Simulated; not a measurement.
# Simulated STM of Cu(511)

Aim: Tersoff-Hamann images and vacuum spectra of Cu(511).

Main program and level: unnamed code; plane-wave DFT, PBE-D3(BJ), built-in PAW, in the first sound run; inputs show where later runs differ.

Most raw output is cut from this account.

## 1. Set-up

The cell holds 11 atoms: 11 Cu. Its edges and angles: a = 2.553 Å, b = 6.754 Å, c = 23.947 Å, α = 90.0°, β = 90.0°, γ = 100.9°. Vacuum lies along c.

## 2. Relaxation

The structure is relaxed first, because levels and dipoles at a surface follow the positions of the outer atoms.

File input.yaml:

```yaml
crystal:
  lattice:
    - [2.55265548, 0.0, 0.0]
    - [-1.27632774, 6.63199348, 0.0]
    - [0.0, 0.0, 23.9474482392]
  atoms:
    - { symbol: Cu, position: [0.55555556, 0.11111111, 0.3549438719] }
    - { symbol: Cu, position: [0.74074074, 0.48148148, 0.3839550975] }
    - { symbol: Cu, position: [0.92592593, 0.85185185, 0.4129663231] }
    - { symbol: Cu, position: [0.11111111, 0.22222222, 0.4419775488] }
    - { symbol: Cu, position: [0.2962963, 0.59259259, 0.4709887744] }
    - { symbol: Cu, position: [0.48148148, 0.96296296, 0.5] }
    - { symbol: Cu, position: [0.66666667, 0.33333333, 0.5290112256] }
    - { symbol: Cu, position: [0.85185185, 0.7037037, 0.5580224512] }
    - { symbol: Cu, position: [0.03703704, 0.07407407, 0.5870336769] }
    - { symbol: Cu, position: [0.22222222, 0.44444444, 0.6160449025] }
    - { symbol: Cu, position: [0.40740741, 0.81481481, 0.6450561281] }
kpoints:
  mp_grid: { grid: [11, 4, 1] }
hamiltonian:
  xc: pbe
  dispersion: d3bj
scf:
  occupations: { method: fermi_dirac, width: 0.1 }
  convergence: { dr2_threshold: 1.0e-08 }
efield:
  axis: 3
  dipole_correction: true
  ramp_position: 0.97
  ramp_width: 0.06
relax:
  f_tol: 0.015
  max_steps: 90
  constraints: [{ sites: [0, 1, 2] }]
output:
  write_potential: true
  write_density: true
  volumetric_format: npy
```

The run is started by

```bash
dft run input.yaml --threads 4 --pin off --max-ram 12288MiB --backend cpu --events-out ev --progress --plain --runs-dir out
```

The job ended after 3.5 min (4 threads of Arm Neoverse V1, shared host; peak memory 1.6 GiB; 14 min of CPU time).

Relaxation path:

| step | energy less that of the first step (eV) | largest force component (eV/Å) |
| --- | --- | --- |
| 1 | 0.0000 | 0.5203 |
| 2 | -0.0424 | 0.3260 |
| 3 | -0.0722 | 0.0517 |
| 4 | -0.0727 | 0.0061 |

The atoms that moved most (Å):

| atom | dx | dy | dz | length |
| --- | --- | --- | --- | --- |
| Cu11 | -0.002 | -0.007 | -0.223 | 0.223 |
| Cu10 | -0.002 | 0.019 | -0.149 | 0.151 |
| Cu8 | -0.002 | 0.004 | -0.111 | 0.111 |
| Cu7 | -0.002 | -0.012 | -0.079 | 0.080 |
| Cu5 | 0.000 | 0.010 | -0.065 | 0.066 |
| Cu4 | 0.000 | 0.001 | -0.064 | 0.064 |
| Cu9 | -0.002 | 0.048 | -0.029 | 0.056 |
| Cu6 | -0.001 | 0.023 | -0.036 | 0.043 |

Final coordinates:

```cif
data_structure
_symmetry_space_group_name_H-M 'P 1'
_symmetry_Int_Tables_number 1
_cell_length_a 2.5527
_cell_length_b 6.7537
_cell_length_c 23.9474
_cell_angle_alpha 90.000
_cell_angle_beta 90.000
_cell_angle_gamma 100.893
_cell_volume 405.41
loop_
_atom_site_label
_atom_site_type_symbol
_atom_site_fract_x
_atom_site_fract_y
_atom_site_fract_z
_atom_site_occupancy
Cu1 Cu 0.55556 0.11111 0.35494 1
Cu2 Cu 0.74074 0.48148 0.38396 1
Cu3 Cu 0.92593 0.85185 0.41297 1
Cu4 Cu 0.11120 0.22233 0.43930 1
Cu5 Cu 0.29684 0.59406 0.46828 1
Cu6 Cu 0.48282 0.96648 0.49851 1
Cu7 Cu 0.66509 0.33147 0.52573 1
Cu8 Cu 0.85126 0.70424 0.55338 1
Cu9 Cu 0.03981 0.08129 0.58584 1
Cu10 Cu 0.22280 0.44730 0.60981 1
Cu11 Cu 0.40599 0.81379 0.63576 1
```

Numbers from this step:

```
energy at zero smearing        : -72878.1257 eV
work function, upper face      : 4.510 eV
work function, lower face      : 4.448 eV
dipole along the normal        : -0.005855 e·Å
step between the vacuum levels : 0.06258 eV
```

The relaxation took 4 steps and lowered the energy by 0.073 eV; the largest force on the free atoms ends at 0.0061 eV/Å.

The work function of the upper face is 4.51 eV.

## 3. Band densities for the images

This step: plane-wave DFT, PBE-D3(BJ), built-in PAW; Tersoff-Hamann images.

In the Tersoff-Hamann model the current follows the density of the states between the Fermi level and the bias, at the tip's place. That density is a faint tail, so the mesh is dense, empty bands are added and converged tightly, and narrow windows give the spectrum.

File input.yaml:

```yaml
crystal:
  lattice:
    - [2.55265548, 0.0, 0.0]
    - [-1.27632774, 6.63199348, 0.0]
    - [0.0, 0.0, 23.9474482392]
  atoms:
    - { symbol: Cu, position: [0.555555555, 0.11111111, 0.3549438719] }
    - { symbol: Cu, position: [0.74074074, 0.48148148, 0.3839550975] }
    - { symbol: Cu, position: [0.925925925, 0.85185185, 0.4129663231] }
    - { symbol: Cu, position: [0.111201468, 0.222328724, 0.4392960094] }
    - { symbol: Cu, position: [0.2968414535, 0.594064751, 0.4682821458] }
    - { symbol: Cu, position: [0.4828193309, 0.9664832651, 0.4985126157] }
    - { symbol: Cu, position: [0.665091559, 0.3314726817, 0.5257261815] }
    - { symbol: Cu, position: [0.8512608699, 0.7042359511, 0.553375129] }
    - { symbol: Cu, position: [0.0398108905, 0.0812919155, 0.5858361873] }
    - { symbol: Cu, position: [0.2227970662, 0.4472979226, 0.6098077037] }
    - { symbol: Cu, position: [0.4059887958, 0.8137928278, 0.6357569765] }
kpoints:
  mp_grid: { grid: [24, 10, 1] }
hamiltonian:
  xc: pbe
  dispersion: d3bj
scf:
  occupations: { method: fermi_dirac, width: 0.05 }
  convergence: { dr2_threshold: 1.0e-09 }
  n_extra_bands: 23
efield:
  axis: 3
  dipole_correction: true
  ramp_position: 0.97
  ramp_width: 0.06
output:
  band_densities:
    - { e_range: [-0.2, 0] }
    - { e_range: [-0.7, 0] }
    - { e_range: [-1.5, 0] }
    - { e_range: [0, 0.2] }
    - { e_range: [0, 0.7] }
    - { e_range: [0, 1.5] }
    - { e_range: [-2.0, -1.8] }
    - { e_range: [-1.8, -1.6] }
    - { e_range: [-1.6, -1.4] }
    - { e_range: [-1.4, -1.2] }
    - { e_range: [-1.2, -1.0] }
    - { e_range: [-1.0, -0.8] }
    - { e_range: [-0.8, -0.6] }
    - { e_range: [-0.6, -0.4] }
    - { e_range: [-0.4, -0.2] }
    - { e_range: [0.2, 0.4] }
    - { e_range: [0.4, 0.6] }
    - { e_range: [0.6, 0.8] }
    - { e_range: [0.8, 1.0] }
    - { e_range: [1.0, 1.2] }
    - { e_range: [1.2, 1.4] }
    - { e_range: [1.4, 1.6] }
    - { e_range: [1.6, 1.8] }
    - { e_range: [1.8, 2.0] }
  band_residual_tolerance: 0.0001
  dos: { projected: true, e_range: [-5, 4] }
  write_potential: true
  write_density: true
  volumetric_format: npy
```

The job ended after 7.3 min (4 threads; peak memory 5.8 GiB).

This step gave:

| Item | Value |
| --- | --- |
| energy at zero smearing | -72878.1142 eV |
| work function, upper face | 4.511 eV |
| work function, lower face | 4.447 eV |
| dipole along the normal | -0.005912 e·Å |
| decay constant at -0.2 V | 1.118 Å⁻¹ |
| decay constant at -0.7 V | 1.147 Å⁻¹ |
| decay constant at -1.5 V | 1.181 Å⁻¹ |
| decay constant at +0.2 V | 1.127 Å⁻¹ |
| decay constant at +0.7 V | 1.123 Å⁻¹ |
| decay constant at +1.5 V | 0.9970 Å⁻¹ |
| step between the vacuum levels | 0.06319 eV |

Tip height over the top atom over a1 and a2. Constant current at the density 1.316e-05 e/Å^3, sample bias +0.2 V.

Ten even steps from '0' (3.21 Å) to '9' (3.71 Å):
```
888888888888888888
999999999999999999
999999999999999999
999999999999999999
999999999999999999
999999999999999999
888999999998888888
888888888888888888
677777777776666666
555555555555555555
444444444444444444
333333333333333333
222222222222222222
111111111111111111
000000000000000000
000000000000000000
000000000000000000
000000000000000000
000000000000000000
111111111111111111
222222222222222222
444444444444444444
555555555555555555
777777777777777777
```
Columns: a1 from 0 to 0.944; rows upwards: a2 from 0 to 0.958.

Tip height over the top atom over a1 and a2. Constant current at the density 1.258e-05 e/Å^3, sample bias -0.2 V.

Ten even steps from '0' (3.19 Å) to '9' (3.72 Å):
```
999999999999999999
999999999999999999
999999999999999999
999999999999999999
999999999999999999
888888888888888888
777777777777777777
666666666666666666
555555555555555555
333333333333333333
222222222222222222
111111111111111111
000000000000000000
000000000000000000
000000000000000000
000000000000000000
000000000000000000
111111111111111111
222222222222222222
333333333333333333
555555555555555555
666666666666666666
777777777777777777
888888888888888888
```
Columns: a1 from 0 to 0.944; rows upwards: a2 from 0 to 0.958.

Tip height over the top atom over a1 and a2. Constant current at the density 3.711e-05 e/Å^3, sample bias -0.7 V.

Ten even steps from '_' (3.17 Å) to '@' (3.72 Å):
```
%%%%%%%%%%%%%%%%%%%%%%%%%%%%%%%%%%%%
@@@@@@@@@@@@@@@@@@@@@@@@@@@@@@@@@@@@
@@@@@@@@@@@@@@@@@@@@@@@@@@@@@@@@@@@@
@@@@@@@@@@@@@@@@@@@@@@@@@@@@@@@@@@@@
@@@@@@@@@@@@@@@@@@@@@@@@@@@@@@@@@@@@
@@@@@@@@@@@@@@@@@@@@@@@@@@@@@@@@@@@@
%%%%%%%%%%%%%%%%%%%%%%%%%%%%%%%%%%%%
####################################
************************************
++++++++++++++++++++++++++++++++++++
======================--------------
::::::::::::::::::::::::::::::::::::
....................................
______......________________________
____________________________________
____________________________________
____________________________________
____________________________________
....................................
::::::::::::::::::::::::::::::::::::
------------------------------------
++++++++++++++++++++++++++++++++++++
************************************
####################################
```
Columns: a1 from 0 to 0.944; rows upwards: a2 from 0 to 0.958.

Tip height over the top atom over a1 and a2. Constant current at the density 5.516e-05 e/Å^3, sample bias -1.5 V.

Ten even steps from '0' (3.14 Å) to '9' (3.72 Å):
```
888888888888888888
999999999999999999
999999999999999999
999999999999999999
999999999999999999
999999999999999999
999999999999998888
888888888888888888
777777777777777777
666666666666666666
455555555544444444
333333333333333333
222222222222222222
111111111111111111
000000000000000000
000000000000000000
000000000000000000
000000000000000000
000000000000000000
111111111111111111
333333333333333333
444444444444444444
666666666666666666
777777777777777777
```
Columns: a1 from 0 to 0.944; rows upwards: a2 from 0 to 0.958.

Density over a1 and a2. Constant height 3.5 Å over the top atom, sample bias +0.2 V.

Values in units of 1e-5 e/Å³, 12 rows by 16 columns, each cell a mean:
```
1.8 1.8 1.8 1.8 1.8 1.8 1.8 1.8 1.8 1.8 1.8 1.8 1.8 1.8 1.8 1.8
2.1 2.1 2.1 2.1 2.1 2.1 2.1 2.1 2.1 2.1 2.1 2.1 2.1 2.1 2.1 2.1
2.1 2.1 2.1 2.1 2.1 2.1 2.1 2.1 2.1 2.1 2.1 2.1 2.1 2.1 2.1 2.1
1.8 1.8 1.8 1.8 1.8 1.8 1.8 1.8 1.8 1.8 1.8 1.8 1.8 1.8 1.8 1.8
1.4 1.4 1.4 1.4 1.4 1.4 1.4 1.4 1.4 1.4 1.4 1.4 1.4 1.4 1.4 1.4
1.1 1.1 1.1 1.1 1.1 1.1 1.1 1.1 1.1 1.1 1.1 1.1 1.1 1.1 1.1 1.1
0.8 0.8 0.8 0.8 0.8 0.8 0.8 0.8 0.8 0.8 0.8 0.8 0.8 0.8 0.8 0.8
0.7 0.7 0.7 0.7 0.7 0.7 0.7 0.7 0.7 0.7 0.7 0.7 0.7 0.7 0.7 0.7
0.7 0.7 0.7 0.7 0.7 0.7 0.7 0.7 0.7 0.7 0.7 0.7 0.7 0.7 0.7 0.7
0.8 0.8 0.8 0.8 0.8 0.8 0.8 0.8 0.8 0.8 0.8 0.8 0.8 0.8 0.8 0.8
1.0 1.0 1.0 1.0 1.0 1.0 1.0 1.0 1.0 1.0 1.0 1.0 1.0 1.0 1.0 1.0
1.4 1.4 1.4 1.4 1.4 1.4 1.4 1.4 1.4 1.4 1.4 1.4 1.4 1.4 1.4 1.4
```
Columns: a1 from 0 to 0.944; rows upwards: a2 from 0 to 0.958.

Local density of states 4 A over the top atom against energy, zero at the Fermi level; values in e/(Å³ eV):

| energy (eV) | mean over the cell | over Cu (atom 11) |
| --- | --- | --- |
| -1.90 | 8.6e-6 | 1.4e-5 |
| -1.70 | 1.0e-5 | 2.0e-5 |
| -1.50 | 8.0e-6 | 1.5e-5 |
| -1.30 | 4.7e-6 | 8.5e-6 |
| -1.10 | 4.8e-6 | 8.7e-6 |
| -0.90 | 1.0e-5 | 1.7e-5 |
| -0.70 | 8.9e-6 | 1.5e-5 |
| -0.50 | 8.6e-6 | 1.4e-5 |
| -0.30 | 2.4e-5 | 3.7e-5 |
| -0.10 | 2.1e-5 | 3.1e-5 |
| 0.10 | 2.1e-5 | 3.3e-5 |
| 0.30 | 1.9e-5 | 3.0e-5 |
| 0.50 | 2.2e-5 | 3.5e-5 |
| 0.70 | 2.9e-5 | 4.9e-5 |
| 0.90 | 2.6e-5 | 4.1e-5 |
| 1.10 | 3.3e-5 | 5.4e-5 |
| 1.30 | 1.3e-4 | 2.0e-4 |
| 1.50 | 1.0e-4 | 1.6e-4 |
| 1.70 | 1.2e-4 | 1.8e-4 |
| 1.90 | 1.2e-4 | 2.2e-4 |

States from -0.7 to 0 eV. Table of planar mean of the window's density by height over the top atom:

| height over the top atom (Å) | planar mean of the window's density (e/Å³) |
| --- | --- |
| 1.50 | 0.00266 |
| 1.75 | 0.00164 |
| 2.00 | 9.8e-4 |
| 2.25 | 5.8e-4 |
| 2.50 | 3.4e-4 |
| 2.75 | 2.0e-4 |
| 3.00 | 1.1e-4 |
| 3.25 | 6.5e-5 |
| 3.50 | 3.7e-5 |
| 3.75 | 2.1e-5 |
| 4.00 | 1.2e-5 |
| 4.25 | 6.7e-6 |
| 4.50 | 3.7e-6 |
| 4.75 | 2.1e-6 |
| 5.00 | 1.2e-6 |
| 5.25 | 6.5e-7 |
| 5.50 | 3.6e-7 |
| 5.75 | 2.0e-7 |
| 6.00 | 1.1e-7 |
| 6.25 | 6.2e-8 |
| 6.50 | 3.5e-8 |
| 6.75 | 1.9e-8 |
| 7.00 | 1.0e-8 |

Projected DOS per atom over height of the atomic layer and energy from the Fermi level. Layers: Cu Cu Cu Cu Cu Cu Cu Cu Cu Cu Cu from below.

Values in states/eV, 22 rows by 11 columns, each cell a mean:
```
0.16 0.20 0.12 0.10 0.09 0.08 0.10 0.10 0.12 0.19 0.15
0.08 0.13 0.09 0.07 0.08 0.06 0.08 0.07 0.10 0.14 0.08
0.10 0.12 0.09 0.08 0.08 0.09 0.08 0.08 0.09 0.12 0.10
0.10 0.13 0.10 0.11 0.11 0.10 0.11 0.11 0.10 0.13 0.10
0.15 0.16 0.16 0.13 0.16 0.15 0.16 0.14 0.15 0.16 0.14
0.18 0.13 0.14 0.15 0.13 0.17 0.13 0.15 0.13 0.13 0.16
0.22 0.16 0.18 0.21 0.17 0.21 0.17 0.21 0.17 0.16 0.21
0.19 0.21 0.19 0.21 0.19 0.19 0.19 0.21 0.19 0.21 0.19
0.25 0.23 0.20 0.25 0.22 0.20 0.22 0.25 0.21 0.23 0.25
0.30 0.25 0.23 0.26 0.23 0.20 0.24 0.25 0.23 0.25 0.29
0.37 0.32 0.27 0.28 0.26 0.24 0.27 0.27 0.27 0.33 0.36
0.41 0.36 0.33 0.29 0.29 0.27 0.29 0.29 0.33 0.36 0.40
0.87 0.85 0.56 0.39 0.37 0.37 0.38 0.38 0.58 0.84 0.83
6.01 5.23 4.03 3.46 3.03 3.63 3.01 3.30 3.97 5.04 5.45
5.49 5.25 3.90 3.14 3.18 3.30 3.32 3.24 3.98 5.20 5.20
4.49 4.33 3.38 2.64 3.00 2.86 3.01 2.59 3.52 4.24 4.47
3.29 3.04 3.64 3.06 3.13 3.46 3.20 2.93 3.46 3.10 3.05
2.05 2.09 3.48 2.93 3.19 3.16 3.14 2.90 3.67 2.20 2.48
1.17 1.80 1.95 2.28 2.41 1.91 2.37 2.27 1.92 1.80 1.51
0.84 1.06 1.85 2.99 2.35 2.34 2.35 2.81 1.77 1.08 0.93
0.63 0.85 1.07 2.13 2.10 1.79 2.03 2.37 1.02 0.90 0.73
0.32 0.49 0.72 1.03 1.22 1.15 1.17 1.17 0.69 0.52 0.39
```
Columns: height of the atomic layer (Å) from 8.5 to 15.2 (not evenly spaced); rows upwards: energy from the Fermi level (eV) from -4.97 to 3.92.

Band density in the cb plane at fractional x = 0.483, with atoms of Cu within 0.2 Å of it.

Ten steps, logarithmic in the rise over the least value, from '0' (0.00 × 1e-2 Å⁻³) to '9' (9.37 × 1e-2 Å⁻³), each cell a mean:
```
00000001233332222333798433222333332100000000
00000001122333333333575332222355432100000000
00000000112223333333333322212687542100000000
00000000011223333333332222212687432100000000
00000000011223333333322222222354332100000000
00000000011223322234322222222233321100000000
00000000011233322346532222222332211000000000
00000000012233322245532222223332211000000000
00000000012333322233332222223333211000000000
00000000012334422222222222224433210000000000
00000000112233322222233432223333210000000000
00000000112233322222235643223332210000000000
00000000122222222222235643223332210000000000
00000001223332222222223433223322110000000000
00000001234553122222223333333322110000000000
00000011344785212222333333333332211000000000
00000011345775212222343333333333211000000000
00000011234442222223586333333333321100000000
```
Columns run along c (16.0 Å, from fractional 0.18 to 0.84 of the cell), rows up along b (6.8 Å). Atoms in or near the plane, at fractional coordinates: Cu at (0.35, 0.11), Cu at (0.50, 0.97), Cu at (0.64, 0.81).

Band density in the cb plane at fractional x = 0.483, with atoms of Cu within 0.2 Å of it.

Ten steps, logarithmic in the rise over the least value, from '0' (0.00 Å⁻³) to '9' (0.35 Å⁻³), each cell a mean:
```
00000001223332222223798422222233322100000000
00000000122222222223575322222355432100000000
00000000011222232223333222212687542100000000
00000000011122232222222222212687432100000000
00000000001122222223222222222354332100000000
00000000001122222234322222222233321100000000
00000000011223222356532222222233221000000000
00000000011233322345532222223332211000000000
00000000012334432233332222223433211000000000
00000000012334422222222222224433210000000000
00000000112233322222233432223333210000000000
00000000112233222222235653223332210000000000
00000001122222222222235653222222110000000000
00000001223332222222223432222222110000000000
00000001234553222222222332222222110000000000
00000001245885212222222332233222110000000000
00000001245785212222343332223322211000000000
00000001234443222223686432222333221000000000
```
Columns run along c (16.0 Å, from fractional 0.18 to 0.84 of the cell), rows up along b (6.8 Å). Atoms in or near the plane, at fractional coordinates: Cu at (0.35, 0.11), Cu at (0.50, 0.97), Cu at (0.64, 0.81).

Band density in the cb plane at fractional x = 0.483, with atoms of Cu within 0.2 Å of it.

Ten steps, logarithmic in the rise over the least value, from '0' (0.0 Å⁻³) to '9' (1.9 Å⁻³), each cell a mean:
```
00000000012221111113797311111232210000000000
00000000001111111112465211001465321000000000
00000000000111111111222111002798421000000000
00000000000011111111111111002798421000000000
00000000000001111111111111101465321000000000
00000000000011111133321111111122210000000000
00000000000111111245531111111111110000000000
00000000000122211245421111112221100000000000
00000000001124421122211110123321100000000000
00000000001135531111111111125532100000000000
00000000001123321011113321123321100000000000
00000000001112111111125542112211000000000000
00000000011111111111124542111111000000000000
00000000112331111111112321111110000000000000
00000000123664101111111111111110000000000000
00000000135996200111111111111110000000000000
00000000134896200111233211111111000000000000
00000000123553100112576311111111100000000000
```
Columns run along c (16.0 Å, from fractional 0.18 to 0.84 of the cell), rows up along b (6.8 Å). Atoms in or near the plane, at fractional coordinates: Cu at (0.35, 0.11), Cu at (0.50, 0.97), Cu at (0.64, 0.81).

By hand: a state at energy E under a flat barrier decays with κ = 0.512 √(barrier in eV) Å⁻¹. For the window at +0.2 V the mean barrier is 4.51 − (+0.10) = 4.41 eV, so κ = 1.08 Å⁻¹ for states at the zone centre; the fit gives 1.13 Å⁻¹. It is larger, as for states with momentum along the surface, which decay faster.

Over the biases and setpoints the corrugation runs from 0.50 to 0.72 Å.

(Part 1 of 2 ends here.)

[Logs are printed without paths, hosts, clocks, repeated set-up lines and the standing remarks that a program may print on its own settings, such as how far it seeks lower states.]

[Hosts, paths, dates, database ids (printed as entryN), source tags and the programs' standing remarks are cut or masked in the printed files.]
